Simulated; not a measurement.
# Calculated records

### CrSi2As4 monolayer in a perpendicular field

The cell holds 7 atoms: 4 As, 2 Si and 1 Cr. Its edges and angles: a = 3.602 Å, b = 3.602 Å, c = 27.723 Å, α = 90.0°, β = 90.0°, γ = 120.0°. Vacuum lies along c.

- method: plane-wave DFT, PBE-D3(BJ), built-in PAW (set soft_1); PAW set soft_1 (and 1 further level or step)
- program: unnamed code
- settings of one run: cutoff 420 eV, 18×18×1 k-mesh, smearing width 0.02585 eV, collinear spin, 1 layers, stack CrSi2As4 monolayer, PAW set soft 1, starting moments -0.01 0.01 -0.1 2.03 -0.1 0.01 -0.01 μB
- cost: 4 runs, 31 min in all on 4 threads of Arm Neoverse V1, shared host (the runs of this entry)
- notes: The run is spin-polarised, with a total moment of 1.94 μB a cell (absolute 2.72). The program’s warnings: dispersion switch in reach, stability check not made and xc potential rough in thin density. Spin-orbit coupling is left out. The outer anions sit over the metal atoms, one of several polytypes of such layers and not the lowest for every compound.
- gap without field: none
- work function, upper face: 4.66 eV
- equivalent conductor thickness, atoms held: 11.9 Å

The induced dipole equals that of a perfect conductor 11.85 Å thick, while the outer atoms lie 9.72 Å apart. There is no gap over 0.03 eV, with or without the field. For an open d or f shell that can be the fault of a semilocal functional without a Hubbard term.

[Hosts, paths, dates, database ids (printed as entryN), source tags and the programs' standing remarks are cut or masked in the printed files.]

[Maps of the electrostatic potential energy from the program leave out the sawtooth potential of an applied field or a dipole correction, so their vacuum need not be flat; planar profiles and work functions include it.]
